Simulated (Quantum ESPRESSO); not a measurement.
# SrTiO3, cubic perovskite type, strained in the (001) plane: a series in biaxial strain in the plane, part 2 of 8

Wanted: a table for SrTiO3, cubic perovskite type, strained in the (001) plane against biaxial strain in the plane, and what can be fitted to it.

Quantum ESPRESSO 7.5; plane-wave DFT, PBE, GBRV ultrasoft pseudopotentials.

So far. Step 2 (Relaxing cell and ions of the reference):  The last row is no step: it is a fresh SCF in the final cell with a new plane-wave basis, +0 meV from the row before.

## 3. Relaxing cell and ions, -4 %

What the set-up leaves free in this member is relaxed.

Input file m0.relax.in:

```
&control
  prefix = 'm0.relax'
  outdir = './out'
  pseudo_dir = './pseudo'
  nstep = 40
  forc_conv_thr = 0.001
  calculation = 'vc-relax'
/
&system
  ibrav = 0
  nat = 5
  ntyp = 3
  ecutwfc = 50
  ecutrho = 250
  occupations = 'fixed'
/
&electrons
  conv_thr = 1e-10
  mixing_beta = 0.6
  electron_maxstep = 120
/
&ions
/
&cell
  cell_dofree = 'z'
  press_conv_thr = 0.3
/
ATOMIC_SPECIES
  Sr  87.6200  sr_pbe_v1.uspp.F.UPF
  O   15.9990  o_pbe_v1.2.uspp.F.UPF
  Ti  47.8670  ti_pbe_v1.4.uspp.F.UPF
CELL_PARAMETERS angstrom
  3.77935072320000 0.00000000000000 0.00000000000000
  0.00000000000000 3.77935072320000 0.00000000000000
  0.00000000000000 0.00000000000000 3.93682367000000
ATOMIC_POSITIONS crystal
  Sr  0.000000000000 0.000000000000 0.000000000000
  O   0.500000000000 0.500000000000 0.000000000000
  Ti  0.500000000000 0.500000000000 0.500000000000
  O   0.500000000000 0.000000000000 0.500000000000
  O   0.000000000000 0.500000000000 0.500000000000
K_POINTS automatic
  6 6 6 0 0 0
```

The run is started by

```sh
$ OMP_NUM_THREADS=1 mpirun -n 4 pw.x -nk 4 -in m0.relax.in > m0.relax.out
```

The log of the run:

```text
[banner, memory and clock lines left out]
Program PWSCF v.7.5 starts
[citation notice left out]

[...]
Message from routine setup:
[...]
bravais-lattice index     =            0
     lattice parameter (alat)  =       7.1419  a.u.
     unit-cell volume          =     379.4696 (a.u.)^3
     number of atoms/cell      =            5
     number of atomic types    =            3
     number of electrons       =        40.00
     number of Kohn-Sham states=           20
     kinetic-energy cutoff     =      50.0000  Ry
     charge density cutoff     =     250.0000  Ry
     scf convergence threshold =      1.0E-10
     mixing beta               =       0.6000
     number of iterations used =            8  plain     mixing
     energy convergence thresh.=      1.0E-04
     force convergence thresh. =      1.0E-03
     press convergence thresh. =      3.0E-01
     Exchange-correlation=  SLA  PW   PBX  PBC
                           (   1   4   3   4   0   0   0)
     nstep                     =           40

[...]
PseudoPot. # 1 for Sr read from file:
     ./pseudo/sr_pbe_v1.uspp.F.UPF
     Pseudo is Ultrasoft + core correction, Zval = 10.0
     Generated by new atomic code, or converted to UPF format
     Using radial grid of  883 points,  6 beta functions with:
                l(1) =   0
                l(2) =   0
                l(3) =   1
                l(4) =   1
                l(5) =   2
                l(6) =   2
     Q(r) pseudized with  6 coefficients,  rinner =    1.400   1.400   1.400
                                                       1.400   1.400

     PseudoPot. # 2 for O  read from file:
     ./pseudo/o_pbe_v1.2.uspp.F.UPF
     Pseudo is Ultrasoft + core correction, Zval =  6.0
     Generated by new atomic code, or converted to UPF format
     Using radial grid of  737 points,  5 beta functions with:
                l(1) =   0
                l(2) =   0
                l(3) =   1
                l(4) =   1
                l(5) =   2
     Q(r) pseudized with  8 coefficients,  rinner =    0.900   0.900   0.900
                                                       0.900   0.900

     PseudoPot. # 3 for Ti read from file:
     ./pseudo/ti_pbe_v1.4.uspp.F.UPF
     Pseudo is Ultrasoft + core correction, Zval = 12.0
     Generated by new atomic code, or converted to UPF format
     Using radial grid of  851 points,  6 beta functions with:
                l(1) =   0
                l(2) =   0
                l(3) =   1
                l(4) =   1
                l(5) =   2
                l(6) =   2
     Q(r) pseudized with  6 coefficients,  rinner =    1.000   1.000   1.000
                                                       1.000   1.000

     atomic species   valence    mass     pseudopotential
     Sr               10.00    87.62000     Sr( 1.00)
     O                 6.00    15.99900     O ( 1.00)
     Ti               12.00    47.86700     Ti( 1.00)

     16 Sym. Ops., with inversion, found

[...]
number of k points=    40
[...]
Dense  grid:    25233 G-vectors     FFT dimensions: (  36,  36,  40)

     Smooth grid:    18125 G-vectors     FFT dimensions: (  36,  36,  36)

     Check: negative core charge=   -0.000006

     Initial potential from superposition of free atoms

     starting charge      38.9663, renormalised to      40.0000

     negative rho (up, down):  6.512E-02 0.000E+00
     Starting wfcs are   35 randomized atomic wfcs

     per-process dynamical memory:    47.7 Mb

     Self-consistent Calculation

     iteration #  1     ecut=    50.00 Ry     beta= 0.60
     Davidson diagonalization with overlap
     ethr =  1.00E-02,  avg # of iterations =  1.7

     negative rho (up, down):  6.397E-02 0.000E+00

     total energy              =    -286.55405865 Ry
     estimated scf accuracy    <       0.98621823 Ry

     iteration #  2     ecut=    50.00 Ry     beta= 0.60
[...]
negative rho (up, down):  6.413E-02 0.000E+00

[...]
total energy              =    -286.31834460 Ry
     estimated scf accuracy    <       3.43396122 Ry

     iteration #  3     ecut=    50.00 Ry     beta= 0.60
[...]
negative rho (up, down):  6.519E-02 0.000E+00

[...]
total energy              =    -286.98978029 Ry
     estimated scf accuracy    <       0.11594076 Ry

     iteration #  4     ecut=    50.00 Ry     beta= 0.60
[...]
negative rho (up, down):  6.593E-02 0.000E+00

[...]
total energy              =    -286.98164986 Ry
     estimated scf accuracy    <       0.04177977 Ry

     iteration #  5     ecut=    50.00 Ry     beta= 0.60
[...]
negative rho (up, down):  6.609E-02 0.000E+00

[...]
total energy              =    -286.99302852 Ry
     estimated scf accuracy    <       0.00179494 Ry

     iteration #  6     ecut=    50.00 Ry     beta= 0.60
[...]
negative rho (up, down):  6.605E-02 0.000E+00

[...]
total energy              =    -286.99293852 Ry
     estimated scf accuracy    <       0.00090707 Ry

[...]
iteration # 14     ecut=    50.00 Ry     beta= 0.60
[...]
negative rho (up, down):  6.599E-02 0.000E+00

[...]
total energy              =    -286.99309089 Ry
     estimated scf accuracy    <          2.6E-09 Ry

     iteration # 15     ecut=    50.00 Ry     beta= 0.60
[...]
negative rho (up, down):  6.599E-02 0.000E+00

[...]
total energy              =    -286.99309089 Ry
     estimated scf accuracy    <          1.6E-10 Ry

     iteration # 16     ecut=    50.00 Ry     beta= 0.60
[...]
negative rho (up, down):  6.599E-02 0.000E+00

[...]
total energy              =    -286.99309089 Ry
     estimated scf accuracy    <          1.7E-10 Ry

     iteration # 17     ecut=    50.00 Ry     beta= 0.60
[...]
negative rho (up, down):  6.599E-02 0.000E+00

[...]
End of self-consistent calculation

          k = 0.0000 0.0000 0.0000 (  2237 PWs)   bands (ev):

   -45.2630 -21.6520 -21.5946 -21.5946 -21.5457  -6.7237  -5.7609  -5.5623
    -3.7118  -3.6443  -3.6443   7.8925   8.1193   8.1193   9.5263   9.6766
     9.6766  10.5491  10.6060  10.6060

          k = 0.0000 0.0000 0.1600 (  2237 PWs)   bands (ev):

   -45.2628 -21.6889 -21.5938 -21.5938 -21.5187  -6.7875  -5.7519  -5.5220
    -3.6330  -3.6330  -3.5192   7.6083   8.0852   8.0852   9.3088   9.3821
     9.3821   9.7594  10.4631  10.4631

[...]
highest occupied level (ev):    10.9679

!    total energy              =    -286.99309089 Ry
     estimated scf accuracy    <          6.9E-11 Ry

     The total energy is the sum of the following terms:
     one-electron contribution =     -71.16373131 Ry
     hartree contribution      =      59.38884833 Ry
     xc contribution           =     -58.69411157 Ry
     ewald contribution        =    -216.52409633 Ry

     convergence has been achieved in  17 iterations

     negative rho (up, down):  6.599E-02 0.000E+00

     Forces acting on atoms (cartesian axes, Ry/au):

     atom    1 type  1   force =     0.00000000    0.00000000    0.00000000
     atom    2 type  2   force =     0.00000000    0.00000000    0.00000000
     atom    3 type  3   force =     0.00000000    0.00000000    0.00000000
     atom    4 type  2   force =     0.00000000    0.00000000    0.00000000
     atom    5 type  2   force =     0.00000000    0.00000000    0.00000000

     Total force =     0.000000     Total SCF correction =     0.000000

     Computing stress (Cartesian axis) and pressure

     negative rho (up, down):  6.599E-02 0.000E+00
          total   stress  (Ry/bohr**3)                   (kbar)     P=      172.06
   0.00144337   0.00000000   0.00000000          212.33        0.00        0.00
   0.00000000   0.00144337   0.00000000            0.00      212.33        0.00
   0.00000000   0.00000000   0.00062222            0.00        0.00       91.53

     BFGS Geometry Optimization
     Energy error            =      3.6E-03 Ry
     Gradient error          =      0.0E+00 Ry/Bohr
     Cell gradient error     =      9.2E+01 kbar

     number of scf cycles    =   1
     number of bfgs steps    =   0

     enthalpy           new  =    -286.9930908883 Ry

     new trust radius        =       0.0606042173 bohr
     new conv_thr            =            1.0E-10 Ry

     new unit-cell volume =    385.37242 a.u.^3 (    57.10630 Ang^3 )
     density =      5.33535 g/cm^3

CELL_PARAMETERS (angstrom)
   3.779350723   0.000000000   0.000000000
   0.000000000   3.779350723   0.000000000
   0.000000000   0.000000000   3.998062987

ATOMIC_POSITIONS (crystal)
Sr               0.0000000000        0.0000000000        0.0000000000
O                0.5000000000        0.5000000000        0.0000000000
Ti               0.5000000000        0.5000000000        0.5000000000
O                0.5000000000        0.0000000000        0.5000000000
O                0.0000000000        0.5000000000        0.5000000000

[...]
NEW-OLD atomic charge density approx. for the potential
     New effective cutoffs (rho, wfc):  249.25   49.96

     Check: negative core charge=   -0.000006

     negative rho (up, down):  6.604E-02 0.000E+00

     per-process dynamical memory:    64.6 Mb

[...]
!    total energy              =    -286.99566580 Ry
[...]
Total force =     0.000000     Total SCF correction =     0.000000
[...]
number of bfgs steps    =   1
[...]
new trust radius        =       0.0431241165 bohr
[...]
!    total energy              =    -286.99627779 Ry
[...]
Total force =     0.000000     Total SCF correction =     0.000000
[...]
number of bfgs steps    =   2
[...]
new trust radius        =       0.0063810639 bohr
[...]
!    total energy              =    -286.99628905 Ry
[...]
Total force =     0.000000     Total SCF correction =     0.000000
[...]
number of bfgs steps    =   3
[...]
new trust radius        =       0.0004454526 bohr
[...]
!    total energy              =    -286.99628909 Ry
[...]
Total force =     0.000000     Total SCF correction =     0.000000
[...]
Self-consistent Calculation

     iteration #  1     ecut=    50.00 Ry     beta= 0.60
     Davidson diagonalization with overlap
     ethr =  1.00E-06,  avg # of iterations =  7.6

     negative rho (up, down):  6.367E-02 0.000E+00

     total energy              =    -286.59829428 Ry
     estimated scf accuracy    <       0.93660609 Ry

[...]
iteration # 18     ecut=    50.00 Ry     beta= 0.60
[...]
negative rho (up, down):  6.605E-02 0.000E+00

[...]
End of self-consistent calculation

          k = 0.0000 0.0000 0.0000 (  2309 PWs)   bands (ev):

   -45.7855 -22.1451 -22.1030 -22.1030 -22.0410  -7.0782  -6.1572  -5.8135
    -4.2175  -4.1129  -4.1129   7.4124   7.7560   7.7560   9.1067   9.3567
     9.3567  10.1029  10.1812  10.1812

          k = 0.0000 0.0000 0.1556 (  2293 PWs)   bands (ev):

   -45.7853 -22.1756 -22.1025 -22.1025 -22.0171  -7.1487  -6.1504  -5.7792
    -4.1046  -4.1046  -4.0423   7.1968   7.7276   7.7276   8.9211   9.1111
     9.1111   9.3436  10.0523  10.0523

[...]
highest occupied level (ev):    10.6001

!    total energy              =    -286.99645443 Ry
     estimated scf accuracy    <          5.8E-13 Ry

     The total energy is the sum of the following terms:
     one-electron contribution =     -74.33397362 Ry
     hartree contribution      =      60.30315520 Ry
     xc contribution           =     -58.60679075 Ry
     ewald contribution        =    -214.35884526 Ry

     convergence has been achieved in  18 iterations

     negative rho (up, down):  6.605E-02 0.000E+00

     Forces acting on atoms (cartesian axes, Ry/au):

     atom    1 type  1   force =     0.00000000    0.00000000    0.00000000
     atom    2 type  2   force =     0.00000000    0.00000000    0.00000000
     atom    3 type  3   force =     0.00000000    0.00000000    0.00000000
     atom    4 type  2   force =     0.00000000    0.00000000    0.00000000
     atom    5 type  2   force =     0.00000000    0.00000000    0.00000000

     Total force =     0.000000     Total SCF correction =     0.000000

     Computing stress (Cartesian axis) and pressure

     negative rho (up, down):  6.605E-02 0.000E+00
          total   stress  (Ry/bohr**3)                   (kbar)     P=      117.09
   0.00119435   0.00000000   0.00000000          175.69        0.00        0.00
   0.00000000   0.00119435   0.00000000            0.00      175.69        0.00
   0.00000000   0.00000000  -0.00000078            0.00        0.00       -0.12

[...]
```

It took 70 s on 4 MPI ranks of Intel Xeon at 2.70GHz, shared host; peak memory 0.4 GiB.

Step by step:

| step | energy less that of the first step (eV) | largest force (eV/Å) | volume (Å³) |
| --- | --- | --- | --- |
| 1 | 0.0000 | 0.0000 | 56.23 |
| 2 | -0.0350 | 0.0000 | 57.11 |
| 3 | -0.0434 | 0.0000 | 57.73 |
| 4 | -0.0435 | 0.0000 | 57.83 |
| 5 | -0.0435 | 0.0000 | 57.83 |
| 6 | -0.0458 | 0.0000 | 57.83 |

| conventional cell, symmetrised | before | after | change |
| --- | --- | --- | --- |
| a (Å) | 3.779 | 3.779 | -0.0 % |
| b (Å) | 3.779 | 3.779 | -0.0 % |
| c (Å) | 3.937 | 4.049 | +2.8 % |
| volume (Å³/atom) | 11.25 | 11.57 | +2.8 % |

The relaxed structure:

```xyz
5
Lattice="3.7794 0.0000 0.0000 0.0000 3.7794 0.0000 0.0000 0.0000 4.0490" Properties=species:S:1:pos:R:3 pbc="T T T"
Sr    0.0000    0.0000    0.0000
O     1.8897    1.8897    0.0000
Ti    1.8897    1.8897    2.0245
O     1.8897    0.0000    2.0245
O     0.0000    1.8897    2.0245
```

 The last row is no step: it is a fresh SCF in the final cell with a new plane-wave basis, -2 meV from the row before.

Numbers from this step:

```
free energy                    : -3904.7857 eV
valence top, on the run's zero : 10.60 eV
```

(Part 2 of 8 ends here.)

[Logs are printed without paths, hosts, clocks, repeated set-up lines and the standing remarks that a program may print on its own settings, such as how far it seeks lower states.]

[Hosts, paths, dates, database ids (printed as entryN), source tags and the programs' standing remarks are cut or masked in the printed files.]

[Maps of the electrostatic potential energy from the unnamed code leave out the sawtooth potential of an applied field or a dipole correction, so their vacuum need not be flat; planar profiles and work functions include it.]
